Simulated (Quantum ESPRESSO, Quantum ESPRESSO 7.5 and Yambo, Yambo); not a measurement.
# Converging GW for CdWO4 (P2/c) in Yambo

What does each rung of G0W0 on CdWO4 (P2/c) buy?

Main program and level: Quantum ESPRESSO 7.5 and Yambo 5.3.0; LDA and many-body steps on it, plane waves.

## (1) The starting structure

The structure is monoclinic, space group P2/c (No. 13). Conventional cell: a = 5.040 Å, b = 5.870 Å, c = 5.084 Å, α = 90.00°, β = 91.48°, γ = 90.00°. Nearest to Cd lie 6 O at 2.20 to 2.43 Å. Nearest to W lie 6 O at 1.78 to 2.15 Å. Nearest to O lie 2 W at 1.92 to 2.15 Å and 1 Cd at 2.20 Å. O has 1 W at 1.78 Å and 2 Cd at 2.28 to 2.43 Å nearest. Farther neighbours and most contacts between anions are not listed.

The cell and positions come from the Crystallography Open Database and are kept as given unless a step says otherwise. Spin-orbit coupling is left out unless a step names it.

## (2) Empty states on the mesh, 4×2×2 mesh, 349 bands

This step: Quantum ESPRESSO 7.5; DFT, LDA, plane waves, norm-conserving pseudopotentials.

The sums over transitions need many empty states on a uniform mesh; this step solves for them.

File pw.in:

```
&control
  calculation = 'nscf'
  prefix = 'x'
  outdir = 'o'
  pseudo_dir = 'pseudo'
/
&system
  ibrav = 0
  nat = 12
  ntyp = 3
  ecutwfc = 94.0
  nbnd = 349
  force_symmorphic = .true.
/
&electrons
  conv_thr = 1e-9
  electron_maxstep = 80
  diago_full_acc = .true.
  diago_thr_init = 5e-6
/
ATOMIC_SPECIES
  Cd 112.41 Cd.upf
  W 183.84 W.upf
  O 15.999 O.upf
CELL_PARAMETERS angstrom
  5.0400000000 -0.0000000000 0.0000000000
  -0.0000000000 5.8701000000 -0.0000000000
  -0.1309573182 -0.0000000000 5.0824131071
ATOMIC_POSITIONS crystal
  Cd 0.5000000000 0.6972900000 0.2500000000
  Cd 0.5000000000 0.3027100000 0.7500000000
  W 0.0000000000 0.1785500000 0.2500000000
  W 0.0000000000 0.8214500000 0.7500000000
  O 0.2018000000 0.0955000000 0.9504000000
  O 0.7982000000 0.0955000000 0.5496000000
  O 0.7982000000 0.9045000000 0.0496000000
  O 0.2018000000 0.9045000000 0.4504000000
  O 0.2420000000 0.3703000000 0.3839000000
  O 0.7580000000 0.3703000000 0.1161000000
  O 0.7580000000 0.6297000000 0.6161000000
  O 0.2420000000 0.6297000000 0.8839000000
K_POINTS automatic
  4 2 2 0 0 0
```

Command:

```console
$ OMP_NUM_THREADS=1 mpirun -n 8 pw.x -nk 4 -in pw.in > pw.out
```

Output:

```text
Program PWSCF v.7.5 starts

     This program is part of the open-source Quantum ESPRESSO suite
     for quantum simulation of materials; please cite
         "P. Giannozzi et al., J. Phys.:Condens. Matter 21 395502 (2009);
         "P. Giannozzi et al., J. Phys.:Condens. Matter 29 465901 (2017);
         "P. Giannozzi et al., J. Chem. Phys. 152 154105 (2020);
     in publications or presentations arising from this work. More details at

     Atomic positions and unit cell read from directory:
     o/x.save/

     Message from routine setup:
[...]
19.2524  19.5519  19.9276  20.3285  20.3773  20.4149  21.7715  22.0866
     [... 32 further rows ...]
    89.7270  89.7658  89.7750  90.3404  90.4005  90.6827  90.6948  91.0565
    91.0820  91.3117  91.4397  91.7065  91.8483

          k = 0.0000-0.4293-0.4958 ( 15656 PWs)   bands (ev):

     [... further k-points ...]

     highest occupied, lowest unoccupied level (ev):     8.7283   11.7260

     XML data file, pseudopotentials, collected wavefunctions

=------------------------------------------------------------------------------=
   JOB DONE.
=------------------------------------------------------------------------------=
```

Wall time 2.8 min (8 MPI ranks of Arm Neoverse V2, shared host); peak memory 2.5 GiB.

This step gave:

| Property | Result |
| --- | --- |
| gap | 2.998 eV |
| k of the valence top | 0, -0.5, 0 |
| k of the conduction bottom | 0, -0.5, 0 |
| least direct gap | 2.998 eV |
| k points computed | 12 |
| lowest point of the top converged band, above the valence top | 81.7567 eV |

On this mesh the gap is 2.998 eV.

The density comes from a self-consistent run that is not shown.

## (3) Conversion and set-up

This step: Yambo 5.3.0; conversion and set-up on LDA, plane waves, norm-conserving pseudopotentials.

The states are converted to the many-body program's format and the q mesh is built.

Command:

```console
$ (cd o/x.save; p2y > p2y.log; mv SAVE ../..); yambo > setup.log
```

Output:

```text
 Yambo, version 5.3.0

 [02] CORE Variables Setup
 =========================

  [02.01] Unit cells
  ==================

  Cell kind             :  Unknown
  Atoms in the cell     :  Cd  W  O
  number of Cd atoms    :  2
  number of W  atoms    :  2
  number of O  atoms    :   8

  List of atomic masses
  Mass of Cd    :  112.4100
  Mass of W     :  183.8400
  Mass of O     :  15.99900

  List of atomic coordinates    : [cc]
  Cd1       :  4.700241  7.734955  2.401092  order 1
  Cd2       :  4.576505  3.357926  7.203277  order 2
[...]
K/Q-points units:
 rlu = crystal or reduced units; cc = cartesian coordinates; iku = interal k-units

 Q [ 1]         [rlu]:  0.000000  0.000000  0.000000
 Q [ 2]         [rlu]:  0.35366E-17   0.0000     -0.50000
 Q [ 3]         [rlu]:  0.000000 -0.500000  0.000000
[...]
Q [ 8]         [rlu]:  0.250000 -0.500000 -0.500000
 Q [ 9]         [rlu]: -0.50000       0.0000      0.12732E-17
 Q [10]         [rlu]:  0.500000  0.000000 -0.500000
 Q [11]         [rlu]: -0.50000     -0.50000      0.12732E-17
 Q [12]         [rlu]:  0.500000  0.500000 -0.500000

  [03.01] X indexes
  =================

   [03.01.01] Sigma indexes
   ========================

 [06] Game Over & Game summary
```

## (4) 94 bands, 40.8 eV

Now the one-shot GW correction: screening in the RPA, then the self-energy of the levels asked for.

This step: G0W0 on LDA, plane waves, norm-conserving pseudopotentials.

File gw1.in:

```
HF_and_locXC
gw0
dyson
ppa
em1d
rim_cut
RandQpts= 1000000
RandGvec= 1 RL
EXXRLvcs= 94 Ry
VXCRLvcs= 376 Ry
Chimod= "HARTREE"
% BndsRnXp
 1 | 94 |
%
NGsBlkXp= 3 Ry
% LongDrXp
 1 | 1 | 1 |
%
% GbndRnge
 1 | 94 |
%
DysSolver= "n"
ExtendOut
PPAPntXp= 27.21138 eV
% QPkrange
 3 | 3 | 57 | 60 |
 1 | 1 | 57 | 60 |
%
```

Command:

```console
$ OMP_NUM_THREADS=2 mpirun -n 4 yambo -F gw1.in -J gw1 -C gw1 > gw1.log
```

Output:

```text
 Yambo, version 5.3.0

 [02] CORE Variables Setup
 =========================

  [... cell, symmetries and grids as in the set-up ...]

  [02.05] Energies & Occupations
  ==============================

  [X] === General ===
  [X] Electronic Temperature                        :  0.000000  0.000000 [eV K]
  [X] Bosonic    Temperature                        :  0.000000  0.000000 [eV K]
  [X] Finite Temperature mode                       : no
  [X] El. density                                   :  0.77146E+24 [cm-3]
  [X] Fermi Level                                   :  8.728327 [eV]

  [X] === Gaps and Widths ===
  [X] Conduction Band Min                           :  2.997649 [eV]
  [X] Valence Band Max                              :  0.000000 [eV]
  [X] Filled Bands                                  :   58
  [X] Empty Bands                                   :    59   349
  [X] Direct Gap                                    :  2.997649 [eV]
  [X] Direct Gap localized at k                     :  3
  [X] Indirect Gap                                  :  2.997649 [eV]
  [X] Indirect Gap between kpts                     :  3  3
  [X] Last valence band width                       :  0.441199 [eV]
  [X] 1st conduction band width                     :  0.717368 [eV]

 [03] Transferred momenta grid and indexing
 ==========================================

 IBZ Q-points                                      :  12
 BZ  Q-points                                      :  16

 K/Q-points units:
 rlu = crystal or reduced units; cc = cartesian coordinates; iku = interal k-units

 Q [ 1]         [rlu]:  0.000000  0.000000  0.000000
 Q [ 2]         [rlu]:  0.35366E-17   0.0000     -0.50000
 Q [ 3]         [rlu]:  0.000000 -0.500000  0.000000
 Q [ 4]         [rlu]:  0.35366E-17 -0.50000     -0.50000
 Q [ 5]         [rlu]:  0.25000       0.0000     -0.63661E-18
 Q [ 6]         [rlu]:  0.250000  0.000000 -0.500000
 Q [ 7]         [rlu]:  0.25000     -0.50000     -0.63661E-18
 Q [ 8]         [rlu]:  0.250000 -0.500000 -0.500000
 Q [ 9]         [rlu]: -0.50000       0.0000      0.12732E-17
 Q [10]         [rlu]:  0.500000  0.000000 -0.500000
 Q [11]         [rlu]: -0.50000     -0.50000      0.12732E-17
 Q [12]         [rlu]:  0.500000  0.500000 -0.500000

 [04] Coloumb potential Random Integration (RIM)
 ===============================================

  [04.01] RIM initialization
  ==========================

  * Diagonal components only detected *

  8 x (sBL volume)        :  0.122227 [a.u.]
  sBZ random points       :  1000000
  Points outside the sBZ  :   7990763
  RL volume               :  0.244454 [a.u.]
  Integrated volume       :  0.244736 [a.u.]

  [04.02] RIM integrals
  =====================

  Gamma point sphere radius             :  0.090020 [a.u.]
  Points outside the sphere             :   802047
  [Int_sBZ(q=0) 1/q^2]*(Vol_sBZ)^(-1/3) =:  7.360908
                                 should be <:  7.795600

  Summary of Coulomb integrals for non-metallic bands |Q|[au] RIM/Bare

  Q [1] 0.100000E-4 0.944239 * Q [5] 0.164981 0.757648
  Q [3] 0.283208 1.090704 * Q [2] 0.327100 1.166716
  Q [7] 0.327758 1.035984 * Q [9] 0.329963 0.924099
  Q [6] 0.362537 1.099478 * Q [4] 0.432668 1.091057
  Q [11] 0.434836 0.993103 * Q [10] 0.458595 1.023114
  Q [8] 0.460044 1.064249 * Q [12] 0.538996 1.023870

 [05] Dipoles
 ============

  [05.01] Setup: observables and procedures
  =========================================

  [WARNING] [x,Vnl] slows the Dipoles computation. To neglect it rename the ns.kb_pp file

 [06] Dynamic Dielectric Matrix (PPA)
 ====================================

 [WR./gw1//ndb.pp]---------------------------------------------------------------
  Brillouin Zone Q/K grids (IBZ/BZ)                :  12  16  12  16
  RL vectors                                       :  18397 [WF]
  Coulomb cutoff potential                         : none
  Electronic Temperature                           :  0.000000 [K]
  Bosonic    Temperature                           :  0.000000 [K]
  PPA    diel. fun.  energies                      : Slater exchange(X)+Perdew & Wang(C)
  wavefunctions                                    : Slater exchange(X)+Perdew & Wang(C)
  Global Gauge                                     : length
  X matrix size                                    :   91
  X band range                                     :    1   94
  X e/h energy range                               : -1.000000 -1.000000 [eV]
  X Time ordering                                  : R
  X Hxc Kernel                                     : HARTREE
  X Drude frequency                                :  0.000000  0.000000
  X poles                                          :  100.0000 [o/o]
  RL vectors in the sum                            :  18397
  [r,Vnl] included                                 : yes
  Field direction                                  :  0.577350E-5  0.577350E-5  0.577350E-5
  BZ energy Double Grid                            : no
  BZ energy DbGd points                            : 0
  BZ Q point size factor                           : -1.000000
  X Optical Averaged directions                    : none

 [07] Local Exchange-Correlation + Non-Local Fock
 ================================================

 [VXC] Plane waves :  125031
 [EXS] Plane waves :  15645

 QP @ state[ 1 ] K range:  1  1
 QP @ state[ 1 ] b range:   57   60
 QP @ state[ 2 ] K range:  3  3
 QP @ state[ 2 ] b range:   57   60

 [xc] Functional : Slater exchange(X)+Perdew & Wang(C)
 [xc] LIBXC used to calculate xc functional
  PP Number of Atomic Species                      :  3
  NLCC RL compoments                               :  125031
  PP Number of Atomic Species                      :  3
  NLCC RL compoments                               :  125031

 [xc] E_xc :  -72.74790 [Ha]
      E_xc :  -145.4958 [Ry]

  Local XC kind (lXC) : Slater exchange(X)+Perdew & Wang(C)
  Non-Local XC kind (nlXC) : Hartree-Fock

  Corrections @ K [1] :  [eV]
 <57|nlXC|57> = -24.80884 -0.16259E-17 <57|lXC|57> = -19.76322  0.000000
 <58|nlXC|58> = -25.53299 -0.79808E-17 <58|lXC|58> = -20.82945 -0.18882E-15
 <59|nlXC|59> = -11.91698  0.66353E-18 <59|lXC|59> = -17.16864  0.37763E-15
 <60|nlXC|60> = -12.37477 -0.20737E-17 <60|lXC|60> = -18.08660 -0.59005E-17

  Corrections @ K [3] :  [eV]
 <57|nlXC|57> = -24.48096 -0.47020E-17 <57|lXC|57> = -19.43870 -0.15489E-16
 <58|nlXC|58> = -25.78578 -0.78411E-17 <58|lXC|58> = -20.95771  0.18882E-15
 <59|nlXC|59> = -11.49919  0.26015E-17 <59|lXC|59> = -17.10840 -0.64906E-16
 <60|nlXC|60> = -11.09630 -0.16446E-17 <60|lXC|60> = -16.65712 -0.21242E-15

 [08] Dyson equation: Newton solver
 ==================================

  [08.01] G0W0 (W PPA)
  ====================

  [  GW  ] Bands range     :    1   94
  [GW/PPA] G damping       :  0.100000 [eV]

  QP @ state[ 1 ] K range:  1  1
  QP @ state[ 1 ] b range:   57   60
  QP @ state[ 2 ] K range:  3  3
  QP @ state[ 2 ] b range:   57   60

   Sc/G bands                                       :    1   94
   Sc/G damping                                     :  0.100000 ev
   Sc bands terminator                              : no
   Sx RL components                                 :  15645

   QP @ state[ 1 ] K range                          :  1  1
   QP @ state[ 1 ] b range                          :   57   60
   QP @ state[ 2 ] K range                          :  3  3
   QP @ state[ 2 ] b range                          :   57   60
   GF energies kind                                 : Slater exchange(X)+Perdew & Wang(C)
   GF WF`s kind                                     : Slater exchange(X)+Perdew & Wang(C)
   Xs energies kind                                 : Slater exchange(X)+Perdew & Wang(C)
   Xs WF`s kind                                     : Slater exchange(X)+Perdew & Wang(C)

 [11] Game Over & Game summary
```

Numbers from this step:

* G0W0 gap on the points computed: 5.511 eV
* starting gap on the mesh: 2.998 eV
* k of the valence top: 0, -0.5, 0
* k of the conduction bottom: 0, -0.5, 0
* least direct G0W0 gap on the computed points: 5.511 eV
* Z at the valence top: 0.7834
* Z at the conduction bottom: 0.8205

The gap on the mesh goes from 3.00 eV to 5.51 eV, a correction of +2.51 eV.

[end of part 1 of 2]

[Paths, hosts, dates, memory and timing lines, banners, echoed tables and standing remarks are left out of the program output.]

[Logs are printed without paths, hosts, clocks, repeated set-up lines and the standing remarks that a program may print on its own settings, such as how far it seeks lower states.]

[Runs of the session that timed out or met a known fault of the program may be left out.]

[Hosts, paths, dates, database ids (printed as entryN), source tags and the programs' standing remarks are cut or masked in the printed files.]
